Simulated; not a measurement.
**Be(0001) with 2 thermally displaced layers, 2x2: scattering by thermal displacements**

Aim: the resistivity of Be at 500 K from frozen thermal displacements between perfect leads. The measured value for the pure metal at this temperature is 9.9 µΩ cm (CRC Handbook of Chemistry and Physics, 84th ed., 2003, Electrical Resistivity of Pure Metals).

Method: plane-wave DFT, PBE, PAW files; ballistic transport by layer matching (Landauer), zero bias; PAW set soft_1.

Most raw output is cut from this account.

**1. The structure**

The cell holds 48 atoms: 48 Be. Cell: a = 4.573 Å, b = 4.573 Å, c = 21.500 Å, α = 90.0°, β = 90.0°, γ = 120.0°. It derives from Be. Regions: lead, 40 atoms (40 Be); scattering region, 8 atoms (8 Be). The structure is stacked along c, and the current runs across the ab planes.

**2. With 2 displaced layers**

Each atom of 2 layers is moved at random, by amounts drawn from a normal law 0.0687 Å wide in each direction from the Debye model (1440 K) at 500 K. The layers about the cell's end stay perfect and serve as the lead. Disorder leaves little or no symmetry, which makes such runs dear. Energies from -0.05 to 0.05 eV in steps of 0.05 eV are too few for the program's thermal sum, so it prints no conductance; for a metal the transmission near the Fermi level serves, at a fraction of the cost.

Contents of input.yaml:

```yaml
crystal:
  lattice:
    - [4.5732, 0.0, 0.0]
    - [-2.2866, 3.9605073766, 0.0]
    - [0.0, 0.0, 21.4998]
  atoms:
    - { symbol: Be, position: [0.1666666667, 0.3333333333, 0.0416666667] }
    - { symbol: Be, position: [0.1666666667, 0.8333333333, 0.0416666667] }
    - { symbol: Be, position: [0.6666666667, 0.3333333333, 0.0416666667] }
    - { symbol: Be, position: [0.6666666667, 0.8333333333, 0.0416666667] }
    - { symbol: Be, position: [0.3333333333, 0.1666666667, 0.125] }
    - { symbol: Be, position: [0.3333333333, 0.6666666667, 0.125] }
    - { symbol: Be, position: [0.8333333333, 0.1666666667, 0.125] }
    - { symbol: Be, position: [0.8333333333, 0.6666666667, 0.125] }
[... 36 atom lines left out ...]
    - { symbol: Be, position: [0.3333333333, 0.1666666667, 0.9583333333] }
    - { symbol: Be, position: [0.3333333333, 0.6666666667, 0.9583333333] }
    - { symbol: Be, position: [0.8333333333, 0.1666666667, 0.9583333333] }
    - { symbol: Be, position: [0.8333333333, 0.6666666667, 0.9583333333] }
kpoints:
  mp_grid: { grid: [6, 6, 1] }
hamiltonian:
  xc: pbe
  pseudopotentials: { kind: paw, paw: { folder: soft_1 } }
scf:
  occupations: { method: fermi_dirac, width: 0.1 }
output:
  transmission:
    leads: [[0, 8]]
    kmesh: [12, 12]
    e_range: [-0.05, 0.05]
    de: 0.05
  write_potential: true
  write_density: true
  volumetric_format: npy
  elf: true
```

Run with:

```
$ dft run input.yaml --threads 4 --pin off --max-ram 15360MiB --backend cpu --events-out ev --progress --plain --runs-dir out
```

The job ended after 91 s (4 threads of Arm Neoverse V2, shared host; peak memory 1.3 GiB; 5.4 min of CPU time).

Numbers from this step:

| Property | Result |
| --- | --- |
| free energy | -4452.2941 eV |
| energy at zero smearing | -4452.2445 eV |
| Fermi energy | 8.263 eV |
| cell area | 18.11 Å² |
| transmission per spin nearest the Fermi level | 0.5522 |
| open channels per spin nearest the Fermi level | 0.5556 |
| step of the lead's potential | 10 meV |

Per spin. Transmission, zone mean against energy, zero at the Fermi level:

```csv
energy (eV),"transmission, zone mean"
-0.0500,0.552
0.0000,0.552
0.0500,0.428
```

Per spin. Table of open channels, zone mean, lead by energy, zero at the Fermi level:

```csv
energy (eV),"open channels, zone mean, lead"
-0.0500,0.556
0.0000,0.556
0.0500,0.431
```

Transmission over k1 and k2. At 0.0000 eV from the Fermi level.

Ten even steps from '0' (0.00) to '9' (1.98):
```
500550059559
500505005555
055000055055
550000000559
505000000505
900000000000
550500000050
595500000005
055055000055
555550050500
595595005500
955055955055
```
Columns: k1 (b1) from -0.5 to 0.417; rows upwards: k2 (b2) from -0.5 to 0.417.

Open channels over k1 and k2. At 0.0000 eV from the Fermi level.

Ten even steps from '0' (0.00) to '9' (2.00):
```
500550059559
500505005555
055000055055
550000000559
505000000505
900000000000
550500000050
595500000005
055055000055
555550050500
595595005500
955055955055
```
Columns: k1 (b1) from -0.5 to 0.417; rows upwards: k2 (b2) from -0.5 to 0.417.

Electrostatic potential energy in the ca plane at fractional y = 0.164, with atoms of Be within 0.2 Å of it. With pseudopotentials it is smooth inside the atoms' cores, unlike the true potential.

Values in eV, 7 rows by 16 columns, each cell a mean:
```
-16   6   6 -17  -2   6  -3 -19   4   5 -14  -6   6   2 -20   5
-16   6   6 -17  -3   6  -1 -14   6   6 -14  -6   6   2 -20   4
  4   2   2   4   5  -1   6   5   4   3   4   5  -1   5   4   4
 -3   4   4  -4   3   3   4  -5   5   5  -2   1   3   4  -5   5
-21   7   6 -23  -5   7  -2 -25   5   7 -19  -9   7   0 -27   4
 -5   4   4  -5   2   3   4  -6   5   6  -3   1   3   4  -7   5
  5   2   2   5   6  -1   5   3   1   1   5   6  -1   5   4   4
```
Columns run along c (16.0 Å, from fractional 0.13 to 0.87 of the cell; values clipped at the 3rd and 97th percentile), rows up along a (4.6 Å). Atoms in or near the plane, at fractional coordinates: Be at (0.29, 0.33), Be at (0.29, 0.83), Be at (0.46, 0.33), Be at (0.46, 0.86), Be at (0.62, 0.33), Be at (0.62, 0.83), Be at (0.79, 0.33), Be at (0.79, 0.83).

Valence density in the ca plane at fractional y = 0.164, with atoms of Be within 0.2 Å of it. It is the smooth field of the valence electrons, not physical close to the nuclei.

Values in e/Å³, 7 rows by 16 columns, each cell a mean:
```
0.21 0.27 0.27 0.21 0.25 0.28 0.27 0.21 0.30 0.29 0.22 0.25 0.27 0.27 0.20 0.27
0.21 0.27 0.27 0.21 0.25 0.28 0.26 0.21 0.26 0.27 0.21 0.25 0.27 0.27 0.20 0.27
0.25 0.25 0.25 0.25 0.25 0.24 0.24 0.23 0.22 0.22 0.25 0.25 0.25 0.25 0.25 0.25
0.25 0.26 0.26 0.25 0.25 0.26 0.25 0.24 0.24 0.23 0.24 0.25 0.26 0.26 0.24 0.26
0.19 0.28 0.28 0.18 0.25 0.28 0.25 0.17 0.26 0.23 0.18 0.24 0.28 0.27 0.17 0.27
0.24 0.26 0.26 0.24 0.26 0.26 0.25 0.25 0.26 0.23 0.23 0.25 0.26 0.26 0.24 0.26
0.25 0.25 0.25 0.25 0.25 0.25 0.26 0.28 0.27 0.24 0.24 0.25 0.24 0.25 0.25 0.25
```
Columns run along c (16.0 Å, from fractional 0.13 to 0.87 of the cell), rows up along a (4.6 Å). Atoms in or near the plane, at fractional coordinates: Be at (0.29, 0.33), Be at (0.29, 0.83), Be at (0.46, 0.33), Be at (0.46, 0.86), Be at (0.62, 0.33), Be at (0.62, 0.83), Be at (0.79, 0.33), Be at (0.79, 0.83).

ELF in the ca plane at fractional y = 0.164, with atoms of Be within 0.2 Å of it. It is the smooth field of the valence electrons, not physical close to the nuclei.

Ten even steps from '0' (0.00) to '9' (0.77), each cell a mean:
```
12688888621378888840158888874115888887312688
00589998400169999820038999972003899996100489
01689998510278999840037899972004899997101589
45777677744577667764467766776446776777545777
77764357777776435777776534677777753467777775
66775467766777556776677655677667765577766776
13688888621378888852147887874125888887312688
00589998400169999830017998862003899996100489
01689998510279999840027888862004899997101589
35777677744577767764467776775446876777534777
77764357777776435777887644677777753467777774
67775457766776556776678644677667764577766775
```
Columns run along c (16.0 Å, from fractional 0.13 to 0.87 of the cell), rows up along a (4.6 Å). Atoms in or near the plane, at fractional coordinates: Be at (0.29, 0.33), Be at (0.29, 0.83), Be at (0.46, 0.33), Be at (0.46, 0.86), Be at (0.62, 0.33), Be at (0.62, 0.83), Be at (0.79, 0.33), Be at (0.79, 0.83).

Over the solved energies the transmission per spin lies between 0.428 and 0.552, out of 0.514 channels of the lead on average (up to 0.556).

**3. With 6 displaced layers**

Each atom of 6 layers is moved at random, by amounts drawn from a normal law 0.0687 Å wide in each direction from the Debye model (1440 K) at 500 K. A fresh draw is used; the growth of the resistance with length is what counts.

System of this step: Be(0001) with 6 thermally displaced layers, 2x2. The cell holds 64 atoms: 64 Be. Cell: a = 4.573 Å, b = 4.573 Å, c = 28.666 Å, α = 90.0°, β = 90.0°, γ = 120.0°. It derives from Be. Regions: lead, 40 atoms (40 Be); scattering region, 24 atoms (24 Be). The structure is stacked along c, and the current runs across the ab planes.

Contents of input.yaml:

```yaml
crystal:
  lattice:
    - [4.5732, 0.0, 0.0]
    - [-2.2866, 3.9605073766, 0.0]
    - [0.0, 0.0, 28.6664]
  atoms:
    - { symbol: Be, position: [0.1666666667, 0.3333333333, 0.03125] }
    - { symbol: Be, position: [0.1666666667, 0.8333333333, 0.03125] }
    - { symbol: Be, position: [0.6666666667, 0.3333333333, 0.03125] }
    - { symbol: Be, position: [0.6666666667, 0.8333333333, 0.03125] }
    - { symbol: Be, position: [0.3333333333, 0.1666666667, 0.09375] }
    - { symbol: Be, position: [0.3333333333, 0.6666666667, 0.09375] }
    - { symbol: Be, position: [0.8333333333, 0.1666666667, 0.09375] }
    - { symbol: Be, position: [0.8333333333, 0.6666666667, 0.09375] }
[... 52 atom lines left out ...]
    - { symbol: Be, position: [0.3333333333, 0.1666666667, 0.96875] }
    - { symbol: Be, position: [0.3333333333, 0.6666666667, 0.96875] }
    - { symbol: Be, position: [0.8333333333, 0.1666666667, 0.96875] }
    - { symbol: Be, position: [0.8333333333, 0.6666666667, 0.96875] }
kpoints:
  mp_grid: { grid: [6, 6, 1] }
hamiltonian:
  xc: pbe
  pseudopotentials: { kind: paw, paw: { folder: soft_1 } }
scf:
  occupations: { method: fermi_dirac, width: 0.1 }
output:
  transmission:
    leads: [[0, 8]]
    kmesh: [12, 12]
    e_range: [-0.05, 0.05]
    de: 0.05
  write_potential: true
  write_density: true
  volumetric_format: npy
```

Elapsed: 2.3 min, on 4 threads; peak memory 2.1 GiB.

This step gave:

- free energy: -5935.7607 eV
- energy at zero smearing: -5935.7218 eV
- Fermi energy: 8.164 eV
- transmission per spin nearest the Fermi level: 0.5216
- step of the lead's potential: 6.7 meV

Per spin. Transmission, zone mean against energy, zero at the Fermi level:

```csv
energy (eV),"transmission, zone mean"
-0.0500,0.516
0.0000,0.522
0.0500,0.529
```

Over the solved energies the transmission per spin lies between 0.516 and 0.529, out of 0.556 channels of the lead on average (up to 0.556).

**4. With 10 displaced layers**

Each atom of 10 layers is moved at random, by amounts drawn from a normal law 0.0687 Å wide in each direction from the Debye model (1440 K) at 500 K. A fresh draw is used; the growth of the resistance with length is what counts.

System of this step: Be(0001) with 10 thermally displaced layers, 2x2. The cell holds 80 atoms: 80 Be. Cell: a = 4.573 Å, b = 4.573 Å, c = 35.833 Å, α = 90.0°, β = 90.0°, γ = 120.0°. It derives from Be. Regions: lead, 40 atoms (40 Be); scattering region, 40 atoms (40 Be). The structure is stacked along c, and the current runs across the ab planes.

Contents of input.yaml:

```yaml
crystal:
  lattice:
    - [4.5732, 0.0, 0.0]
    - [-2.2866, 3.9605073766, 0.0]
    - [0.0, 0.0, 35.833]
  atoms:
    - { symbol: Be, position: [0.1666666667, 0.3333333333, 0.025] }
    - { symbol: Be, position: [0.1666666667, 0.8333333333, 0.025] }
    - { symbol: Be, position: [0.6666666667, 0.3333333333, 0.025] }
    - { symbol: Be, position: [0.6666666667, 0.8333333333, 0.025] }
    - { symbol: Be, position: [0.3333333333, 0.1666666667, 0.075] }
    - { symbol: Be, position: [0.3333333333, 0.6666666667, 0.075] }
    - { symbol: Be, position: [0.8333333333, 0.1666666667, 0.075] }
    - { symbol: Be, position: [0.8333333333, 0.6666666667, 0.075] }
[... 68 atom lines left out ...]
    - { symbol: Be, position: [0.3333333333, 0.1666666667, 0.975] }
    - { symbol: Be, position: [0.3333333333, 0.6666666667, 0.975] }
    - { symbol: Be, position: [0.8333333333, 0.1666666667, 0.975] }
    - { symbol: Be, position: [0.8333333333, 0.6666666667, 0.975] }
kpoints:
  mp_grid: { grid: [6, 6, 1] }
hamiltonian:
  xc: pbe
  pseudopotentials: { kind: paw, paw: { folder: soft_1 } }
scf:
  occupations: { method: fermi_dirac, width: 0.1 }
output:
  transmission:
    leads: [[0, 8]]
    kmesh: [12, 12]
    e_range: [-0.05, 0.05]
    de: 0.05
  write_potential: true
  write_density: true
  volumetric_format: npy
```

The job ended after 3.3 min (4 threads; peak memory 3.1 GiB).

Numbers from this step:

- free energy: -7419.0690 eV
- energy at zero smearing: -7419.0200 eV
- Fermi energy: 8.113 eV
- transmission per spin nearest the Fermi level: 0.4484
- open channels per spin nearest the Fermi level: 0.4722
- step of the lead's potential: 4.7 meV

Per spin. Transmission, zone mean against energy, zero at the Fermi level:

```csv
energy (eV),"transmission, zone mean"
-0.0500,0.517
0.0000,0.448
0.0500,0.527
```

Over the solved energies the transmission per spin lies between 0.448 and 0.527, out of 0.528 channels of the lead on average (up to 0.556).

**5. The fit**

This step: plane-wave DFT, PBE, PAW files; ballistic transport by layer matching (Landauer), zero bias; resistivity from the slope of the area resistance; PAW set soft_1.

Numbers from this step:

```yaml
resistivity: 16.88 µΩ cm
intercept: 0.006941 fΩ m²
scatter_about_the_fit: 0.05537 fΩ m²
```

Resistance, by row:

```csv
run,length (Å),T,channels N,RA (fΩ m²)
n2,3.583,0.5107,0.5139,0.02827
n6,10.75,0.5224,0.5556,0.2667
n10,17.92,0.4974,0.5278,0.2702
```

The area resistance by length of the displaced region:

```csv
length of the displaced region (Å),area resistance (fΩ m²)
3.58,0.0283
10.75,0.267
17.92,0.270
```

The area resistance goes from 0.028 to 0.27 fΩ m² between 3.6 and 17.9 Å, a slope of 17 µΩ cm.

By hand from the end points: (0.2702 − 0.02827) fΩ m² / (17.92 − 3.58) Å = 17 µΩ cm, since 1 fΩ m² per Å is 1000 µΩ cm.

**6. What came out**

```yaml
resistivity_from_the_slope: 16.9 µΩ cm
area_resistance_over_3p58_a: 0.0283 fΩ m²
area_resistance_over_10p7_a: 0.267 fΩ m²
area_resistance_over_17p9_a: 0.270 fΩ m²
```

In words: The slope gives 17 µΩ cm. The points scatter by 0.055 fΩ m² about the line, with one random draw a length in a 2x2 cell, so the slope is a rough value. The mean square of the displacements drawn is 0.73, 0.99 and 0.93 of the nominal one at the three lengths; with each resistance scaled back by that, the slope is 18 µΩ cm, the value used below. The lead's own channel count moves between the runs (0.514, 0.556 and 0.528), which shifts RA and the slope too. The current runs along the hexagonal axis, while the measured value below is not for that direction. Read with a model of isotropic scattering on a spherical Fermi surface and the lead's 0.22×10¹⁵ S/m², this slope means a mean free path near 237 Å; over these lengths the model's slope is 1.23 times its bulk resistivity, which would be 14 µΩ cm. This far under the Debye temperature the model doesn't describe a real metal: frozen displacements count zero-point motion as scattering and turn electrons through all angles, while in the metal the short-wave phonons freeze out. The measured value is 9.9 µΩ cm (CRC Handbook of Chemistry and Physics, 84th ed., 2003, Electrical Resistivity of Pure Metals); the scaled slope is 1.8 times that and the corrected value 1.5: clearly high.

[Logs are printed without paths, hosts, clocks, repeated set-up lines and the standing remarks that a program may print on its own settings, such as how far it seeks lower states.]

[Hosts, paths, dates, database ids (printed as entryN), source tags and the programs' standing remarks are cut or masked in the printed files.]
